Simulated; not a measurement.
**I(V) of Re(0001) / 5.0 Å / 1 layer Zn(0001) / 5.0 Å / Re(0001)**

Wanted: I(V), the biased transmission and the potential profile of Re(0001) / 5.0 Å / 1 layer Zn(0001) / 5.0 Å / Re(0001).

Method: plane-wave DFT, PBE, PAW files; density and current solved under bias between two reservoirs (Landauer), atoms on ideal sites; PAW set soft_1.

### 1. The structure

The cell holds 23 atoms: 22 Re and 1 Zn. Its edges and angles: a = 2.761 Å, b = 2.761 Å, c = 68.582 Å, α = 90.0°, β = 90.0°, γ = 120.0°. It derives from Re and Zn. Regions: left lead, 11 atoms (11 Re); right lead, 11 atoms (11 Re); film, 1 atom (1 Zn). Vacuum lies along c.

### 2. With a voltage probe of 50 meV

The density is solved on a 8×8 mesh with one point along the slab's normal, since vacuum closes the cell; the transmission takes a finer 16×16 mesh, because tunnelling weighs small parts of the zone. The current is taken at 300 K, and the energy step of 0.036 eV resolves that Fermi function; the density is filled with the wider smearing of 0.1 eV, which the coarser mesh needs. The outer part of each lead acts as a reservoir. The middle film gets a voltage probe: a level width of 0.05 eV and a Fermi level of its own, at which no net current enters it.

Contents of input.yaml:

```yaml
crystal:
  lattice:
    - [2.7608, 0.0, 0.0]
    - [-1.3804, 2.3909229348, 0.0]
    - [0.0, 0.0, 68.582]
  atoms:
    - { symbol: Re, position: [0.3333333333, 0.6666666667, 0.1020675979] }
    - { symbol: Re, position: [0.6666666667, 0.3333333333, 0.1345702954] }
    - { symbol: Re, position: [0.3333333333, 0.6666666667, 0.1670729929] }
    - { symbol: Re, position: [0.6666666667, 0.3333333333, 0.1995756904] }
    - { symbol: Re, position: [0.3333333333, 0.6666666667, 0.2320783879] }
    - { symbol: Re, position: [0.6666666667, 0.3333333333, 0.2645810854] }
    - { symbol: Re, position: [0.3333333333, 0.6666666667, 0.2970837829] }
    - { symbol: Re, position: [0.6666666667, 0.3333333333, 0.3295864804] }
    - { symbol: Re, position: [0.3333333333, 0.6666666667, 0.3620891779] }
    - { symbol: Re, position: [0.6666666667, 0.3333333333, 0.3945918754] }
    - { symbol: Re, position: [0.3333333333, 0.6666666667, 0.4270945729] }
    - { symbol: Zn, position: [0.6666666667, 0.3333333333, 0.5] }
    - { symbol: Re, position: [0.3333333333, 0.6666666667, 0.5729054271] }
    - { symbol: Re, position: [0.6666666667, 0.3333333333, 0.6054081246] }
    - { symbol: Re, position: [0.3333333333, 0.6666666667, 0.6379108221] }
    - { symbol: Re, position: [0.6666666667, 0.3333333333, 0.6704135196] }
    - { symbol: Re, position: [0.3333333333, 0.6666666667, 0.7029162171] }
    - { symbol: Re, position: [0.6666666667, 0.3333333333, 0.7354189146] }
    - { symbol: Re, position: [0.3333333333, 0.6666666667, 0.7679216121] }
    - { symbol: Re, position: [0.6666666667, 0.3333333333, 0.8004243096] }
    - { symbol: Re, position: [0.3333333333, 0.6666666667, 0.8329270071] }
    - { symbol: Re, position: [0.6666666667, 0.3333333333, 0.8654297046] }
    - { symbol: Re, position: [0.3333333333, 0.6666666667, 0.8979324021] }
kpoints:
  mp_grid: { grid: [8, 8, 1] }
hamiltonian:
  xc: pbe
  pseudopotentials: { kind: paw, paw: { folder: soft_1 } }
scf:
  occupations: { method: fermi_dirac, width: 0.1 }
  max_iter: 80
output:
  current_voltage:
    leads: [[4, 6], [16, 18]]
    bias: [0.5]
    kmesh: [16, 16]
    de: 0.036
    electrode_ends: [10, 12]
    voltage_probe: { sites: [11, 11], broadening: 0.05 }
  write_potential: true
  write_density: true
  volumetric_format: npy
```

Command:

```console
> dft run input.yaml --threads 4 --pin off --max-ram 15360MiB --backend cpu --events-out ev --progress --plain --runs-dir out
```

Numbers of over 12 decimals in the logs are rounded to 6 here.

The program printed:

```text
Engine: dft, aarch64-unknown-linux-gnu
Pseudopotentials: kind: paw
Pseudopotential: Re, paw, valence charge 15, recommended cutoff 420 eV (normal), soft_1/Re.paw
Pseudopotential: Zn, paw, valence charge 12, recommended cutoff 420 eV (normal), soft_1/Zn.paw
Functional definition: PBE
  parameter kappa = 0.804
  parameter beta = 0.066725
  exchange = pbe_x(kappa = kappa, mu = beta*pi^2/3)
  correlation = pbe_c(beta = beta)
Crystal: 23 atoms, lattice volume = 452.700 Å³
Basis set: ecut = 420 eV, 8827 PW (Γ)
Bands: 206, of which v1, the nominal top of the filled ones, is band 171 counted from 1 (170 counted from 0)
Symmetry: 12 space group operations
Space group: P-6m2 (ITA 187), of the structure as read, at distance tolerance 7.7e-5 Å
k-points: 10 of 64 (time reversal used)
Non-local potential: Re, projectors of the file, l = 0: 3, l = 1: 2, l = 2: 2, l = 3: 1
Non-local potential: Zn, projectors of the file, l = 0: 2, l = 1: 2, l = 2: 3, l = 3: 1
PAW form: soft (Blöchl's): semilocal exchange-correlation on the pseudo side does not see the compensation charge
PAW one-centre angular grid: Re, 590 points (default); XC on 64 Gauss nodes
PAW one-centre angular grid: Zn, 590 points (default); XC on 64 Gauss nodes
Initial wavefunctions: pseudopotential atomic-orbital guess
Functional: x = pbe(κ = 0.804, μ = 0.219515), c = pbe(β = 0.066725)
SCF iter   1: F=—  HF=-242447.788123 eV  |F-HF|=—  |Δ(HF+E_count)|=         —  Δρ=5.69e-2  dr2=4.06e2  ethr=3.10e-3  ⟨swp⟩=7.9  Hψ=8728  notcnv=0  defer=9
preconditioner: auto → LDOS  [metal: Δε(μ)=0.031 eV  Ē_g=5.690 eV  σ=0.100 eV  W_gap=0.08  n_scr=56 (ndim 8)  ℏωp=22.5 eV  f_vac=0.207  D(μ)=13.99/eV (n_scr^D=50)  β→1.0]
SCF iter   2: F=—  HF=-242445.536499 eV  |F-HF|=—  |Δ(HF+E_count)|=    2.25e0  Δρ=4.45e-2  dr2=4.75e2  ethr=3.10e-3  ⟨swp⟩=5.4  Hψ=5614  notcnv=0  defer=67
SCF iter   3: F=—  HF=-242438.830146 eV  |F-HF|=—  |Δ(HF+E_count)|=    6.71e0  Δρ=8.29e-3  dr2=4.21e0  ethr=3.10e-3  ⟨swp⟩=4.6  Hψ=4337  notcnv=0  defer=61
SCF iter   4: F=—  HF=-242438.813619 eV  |F-HF|=—  |Δ(HF+E_count)|=   1.65e-2  Δρ=4.24e-3  dr2=7.66e-1  ethr=1.23e-3  ⟨swp⟩=2.0  Hψ=3412  notcnv=0  defer=63
SCF iter   5: F=—  HF=-242438.792331 eV  |F-HF|=—  |Δ(HF+E_count)|=   2.13e-2  Δρ=3.69e-3  dr2=2.59e-1  ethr=2.24e-4  ⟨swp⟩=2.9  Hψ=2878  notcnv=0  defer=65
SCF iter   6: F=—  HF=-242438.775070 eV  |F-HF|=—  |Δ(HF+E_count)|=   1.73e-2  Δρ=1.10e-3  dr2=1.15e-1  ethr=7.58e-5  ⟨swp⟩=3.0  Hψ=3144  notcnv=0  defer=62
SCF iter   7: F=—  HF=-242438.771346 eV  |F-HF|=—  |Δ(HF+E_count)|=   3.72e-3  Δρ=2.88e-4  dr2=2.17e-2  ethr=3.38e-5  ⟨swp⟩=2.2  Hψ=2805  notcnv=0  defer=63
SCF iter   8: F=—  HF=-242438.771054 eV  |F-HF|=—  |Δ(HF+E_count)|=   2.92e-4  Δρ=1.25e-4  dr2=5.48e-3  ethr=6.34e-6  ⟨swp⟩=1.4  Hψ=2528  notcnv=0  defer=63
SCF iter   9: F=—  HF=-242438.770957 eV  |F-HF|=—  |Δ(HF+E_count)|=   9.69e-5  Δρ=3.34e-5  dr2=3.14e-4  ethr=1.60e-6  ⟨swp⟩=1.5  Hψ=2171  notcnv=0  defer=63
SCF iter  10: F=—  HF=-242438.770946 eV  |F-HF|=—  |Δ(HF+E_count)|=   1.05e-5  Δρ=1.47e-5  dr2=5.11e-6  ethr=9.17e-8  ⟨swp⟩=2.0  Hψ=2485  notcnv=0  defer=63
SCF iter  11: F=—  HF=-242438.771519 eV  |F-HF|=—  |Δ(HF+E_count)|=   5.73e-4  Δρ=4.55e-6  dr2=3.85e-7  ethr=1.49e-9  ⟨swp⟩=2.9  Hψ=3465  notcnv=0  defer=63
SCF iter  12: F=-242438.771519 eV  HF=-242438.771519 eV  |F-HF|=1.77e-8  |Δ(HF+E_count)|=   1.07e-8  Δρ=1.44e-6  dr2=2.64e-8  ethr=2.92e-11  ⟨swp⟩=11.6  Hψ=7492  notcnv=0
SCF 1 converged in 12 iterations: F = -242438.771519 eV  dr2 = 2.64e-8
  greatest PAW one-centre occupation: 1.000 electrons in one spin orbital (limit 2), on the Re atom at site 16 (counted from 0), in its partial waves of l = 0
bias +0 V, iteration  1: dr2 2.30e-1 eV, mean Fermi level 16.4616 eV
bias +0 V, iteration  2: dr2 1.69e-3 eV, mean Fermi level 16.4611 eV
bias +0 V, iteration  3: dr2 8.75e-4 eV, mean Fermi level 16.4619 eV
bias +0 V, iteration  4: dr2 2.97e-5 eV, mean Fermi level 16.4621 eV
bias +0 V, iteration  5: dr2 2.03e-6 eV, mean Fermi level 16.4623 eV
bias +0 V, iteration  6: dr2 2.63e-7 eV, mean Fermi level 16.4624 eV
bias +0 V, iteration  7: dr2 3.43e-8 eV, mean Fermi level 16.4624 eV
transmission: 144 of 1440 steps passed
transmission: 288 of 1440 steps passed
[...]
transmission: 1440 of 1440 steps passed
bias +0.5 V, iteration  1: dr2 6.71e2 eV, mean Fermi level 16.4723 eV
bias +0.5 V, iteration  2: dr2 1.79e2 eV, mean Fermi level 16.4608 eV
bias +0.5 V, iteration  3: dr2 9.29e-1 eV, mean Fermi level 16.4648 eV
bias +0.5 V, iteration  4: dr2 2.93e-2 eV, mean Fermi level 16.4634 eV
bias +0.5 V, iteration  5: dr2 1.10e-3 eV, mean Fermi level 16.4631 eV
bias +0.5 V, iteration  6: dr2 7.58e-5 eV, mean Fermi level 16.4628 eV
bias +0.5 V, iteration  7: dr2 1.98e-5 eV, mean Fermi level 16.4628 eV
bias +0.5 V, iteration  8: dr2 1.57e-7 eV, mean Fermi level 16.4628 eV
bias +0.5 V, iteration  9: dr2 7.61e-8 eV, mean Fermi level 16.4628 eV
transmission: 144 of 1440 steps passed
transmission: 288 of 1440 steps passed
[...]
transmission: 1440 of 1440 steps passed
bias +0.5 V, iteration  1: dr2 3.99e-3 eV, mean Fermi level 16.4623 eV
bias +0.5 V, iteration  2: dr2 3.47e-4 eV, mean Fermi level 16.4614 eV
bias +0.5 V, iteration  3: dr2 3.37e-5 eV, mean Fermi level 16.4611 eV
bias +0.5 V, iteration  4: dr2 1.02e-5 eV, mean Fermi level 16.4610 eV
bias +0.5 V, iteration  5: dr2 1.31e-6 eV, mean Fermi level 16.4610 eV
bias +0.5 V, iteration  6: dr2 6.31e-8 eV, mean Fermi level 16.4610 eV
transmission: 144 of 1440 steps passed
transmission: 288 of 1440 steps passed
[...]
transmission: 1440 of 1440 steps passed
bias +0.5 V, iteration  1: dr2 1.19e-3 eV, mean Fermi level 16.4613 eV
bias +0.5 V, iteration  2: dr2 2.25e-4 eV, mean Fermi level 16.4618 eV
bias +0.5 V, iteration  3: dr2 1.82e-5 eV, mean Fermi level 16.4621 eV
bias +0.5 V, iteration  4: dr2 4.03e-6 eV, mean Fermi level 16.4621 eV
bias +0.5 V, iteration  5: dr2 2.27e-7 eV, mean Fermi level 16.4621 eV
bias +0.5 V, iteration  6: dr2 1.38e-8 eV, mean Fermi level 16.4621 eV
transmission: 144 of 1440 steps passed
transmission: 288 of 1440 steps passed
[...]
transmission: 1440 of 1440 steps passed
WARN: The output density's exchange-correlation potential varies sharply where the density is thin. Do not read a vacuum level from v_tot or v_xc, or from such a field of the output density. On a cell that repeats whose density bears no net charge and no dipole along the vacuum's axis use v_es (v_loc + v_h of the components); under efield.dipole_correction with no amplitude use v_es + v_field, which holds any externa [...]
SCF converged after 12 iterations
Free energy (F): -242438.771519 eV
Harris-Foulkes:  -242438.771519 eV  (|F-HF|=1.77e-8)
Internal energy: -242438.076363 eV  (E = F + TS)
E sigma→0 (E₀):  -242438.423941 eV
Entropy (-TS):   -0.695156 eV (-30.224 meV/atom)
Fermi energy:    16.454959 eV
--- Per-component energies (eV) ---
  E_band       = -3945.342628
  E_kinetic    = 11635.936108
  E_local      = -414557.776554  (includes V_loc(G=0)·N_el)
  E_nonlocal   = 2584.419128
  E_hartree    = 203282.468512
  E_xc         = -7913.992518
  E_vxc        = -6421.317975  (∫ρ·V_xc dr)
  E_paw        = -193397.420451  (= ΣΔE_a)
  E_vpaw       = -3751.488464  (= ΣTr[D̂ρ^β])
  E_aug_tail   = 0.000866  (compensation charges beyond the density's cutoff)
  E_ewald      = 155928.288546
  E_smearing   = -0.695156  (= −TS)
  E_closure    = 0.000000  (closes the sum)
  Σ components = -242438.771519   (vs F -242438.771519, Δ=0.00e0)
--- Band table (eV; the first three rows and the last of 10) ---
  k-point 0: bands = [... 167 lower, 15.3826, 15.3826, 15.4759, 15.5264, 15.5264, 15.5264, 15.5264, 15.6619, ... 31 higher]
  k-point 1: bands = [... 167 lower, 15.5188, 15.5188, 15.5288, 15.6279, 15.6674, 15.6762, 15.6762, 15.7379, ... 31 higher]
  k-point 2: bands = [... 167 lower, 15.8071, 16.0600, 16.0600, 16.3379, 16.3379, 16.6343, 16.6343, 16.6923, ... 31 higher]
  k-point 9: bands = [... 167 lower, 16.4036, 16.4037, 16.6070, 16.6070, 16.9861, 16.9864, 17.3655, 17.5790, ... 31 higher]
--- Current–voltage curve ---
  leads      : [4, 6] from 7.00 to 29.29 and [16, 18] from 39.29 to 61.58 Å, reservoirs outside 21.19 and 47.40
  electrodes : end at 29.29 and 39.29 Å
  density    : 309 bands, filled at a thermal energy of 1.000e-1 eV; current at 300 K
  bias (V)   current (A)   every other point   every other energy   edges, levels   drop (V)   electrons moved   misfit (meV)   iterations
        +0      0.0000e0            0.0000e0             0.0000e0        0.0000e0     +0.000            0.00e0          100.0   7
      +0.5     1.0077e-6           8.9908e-7            1.0081e-6       7.7089e-9     +0.480           2.93e-3          101.7   21
  At 0 V the conductance is 2.6650e-6 S, 4.0373e13 S/m².
```

Wall time 12 min (4 threads of Arm Neoverse V2, shared host); peak memory 3.5 GiB; 34 min of CPU time.

Numbers from this step:

| Property | Result |
| --- | --- |
| free energy | -242438.7715 eV |
| energy at zero smearing | -242438.4239 eV |
| Fermi energy | 16.45 eV |
| conductance at 0 V | 4.04e13 S/m² |
| conductance at 0 V per cell | 0.03439 G₀ |
| current at 0.5 V | 1.01e-6 A |
| voltage drop at 0.5 V | 0.4797 V |
| cell area | 6.601 Å² |
| I/V at the lowest positive bias, per cell | 0.02601 G₀ |

Cell area 6.601 Å². Table of current through one cell, I by bias:

| bias (V) | current through one cell, I (μA) |
| --- | --- |
| 0.000 | 0 |
| 0.500 | 1.01 |

Curves for up to five of the biases; the window between the two Fermi levels is ±V/2. Table of transmission per spin, zone mean by energy, zero at the mean Fermi level; read off at these points:

| energy (eV) | 0 V | 0.5 V |
| --- | --- | --- |
| -0.540 | - | 0.0318 |
| -0.504 | - | 0.0295 |
| -0.432 | - | 0.0308 |
| -0.396 | - | 0.0288 |
| -0.324 | - | 0.0199 |
| -0.288 | 0.0385 | 0.00811 |
| -0.216 | 0.0288 | 0.0219 |
| -0.180 | 0.0334 | 0.0142 |
| -0.144 | 0.0515 | 0.00970 |
| -0.072 | 0.0547 | 0.00790 |
| -0.036 | 0.0117 | 0.00844 |
| 0.000 | 0.0264 | 0.0108 |
| 0.036 | 0.0391 | 0.0342 |
| 0.072 | 0.0366 | 0.0349 |
| 0.144 | 0.0432 | 0.0351 |
| 0.180 | 0.0501 | 0.0243 |
| 0.216 | 0.0543 | 0.0250 |
| 0.288 | 0.0867 | 0.0616 |
| 0.324 | - | 0.0559 |
| 0.396 | - | 0.0562 |
| 0.432 | - | 0.0580 |
| 0.504 | - | 0.0792 |
| 0.540 | - | 0.0791 |

Table of open channels of the leads at 0 V, zone mean by energy, zero at the Fermi level:

| energy (eV) | channels left | channels right |
| --- | --- | --- |
| -0.288 | 1.40 | 1.40 |
| -0.252 | 1.38 | 1.38 |
| -0.216 | 1.47 | 1.47 |
| -0.180 | 1.42 | 1.42 |
| -0.144 | 1.45 | 1.45 |
| -0.108 | 1.33 | 1.33 |
| -0.072 | 1.26 | 1.26 |
| -0.036 | 1.26 | 1.26 |
| 0.000 | 1.23 | 1.23 |
| 0.036 | 1.28 | 1.28 |
| 0.072 | 1.30 | 1.30 |
| 0.108 | 1.21 | 1.21 |
| 0.144 | 1.21 | 1.21 |
| 0.180 | 1.21 | 1.21 |
| 0.216 | 1.27 | 1.27 |
| 0.252 | 1.29 | 1.29 |
| 0.288 | 1.29 | 1.29 |

Table of Hartree potential energy less that at 0 V, planar mean, 0.5 V by z:

| z (Å) | Hartree potential energy less that at 0 V, planar mean, 0.5 V (eV) |
| --- | --- |
| 2.5 | 0.120 |
| 5.0 | 0.233 |
| 7.5 | 0.249 |
| 10.0 | 0.250 |
| 12.5 | 0.249 |
| 15.0 | 0.247 |
| 17.5 | 0.243 |
| 20.0 | 0.243 |
| 22.5 | 0.238 |
| 25.0 | 0.240 |
| 27.5 | 0.235 |
| 30.0 | 0.229 |
| 32.5 | 0.0868 |
| 35.0 | 0.0171 |
| 37.5 | -0.189 |
| 40.0 | -0.236 |
| 42.5 | -0.235 |
| 45.0 | -0.238 |
| 47.5 | -0.241 |
| 50.0 | -0.244 |
| 52.5 | -0.247 |
| 55.0 | -0.249 |
| 57.5 | -0.250 |
| 60.0 | -0.250 |
| 62.5 | -0.251 |
| 65.0 | -0.176 |
| 67.5 | -0.0550 |

The biased cycles converged, and the potential of a lead differs from one period to the next by at most 102 meV, more than the few hundredths of an eV wanted.

By hand: at 0.5 V the transmission averages 0.0209 per spin between −V/2 and V/2, so I ≈ G0 T V = 7.748×10⁻⁵ S × 0.0209 × 0.5 V = 8.1e-7 A, against 1.0e-6 A from the program's sum. The listed transmission is the coherent part alone; the rest of the current passes by way of the voltage probe.

[end of part 1 of 2]

[Logs are printed without paths, hosts, clocks, repeated set-up lines and the standing remarks that a program may print on its own settings, such as how far it seeks lower states.]

[Hosts, paths, dates, database ids (printed as entryN), source tags and the programs' standing remarks are cut or masked in the printed files.]
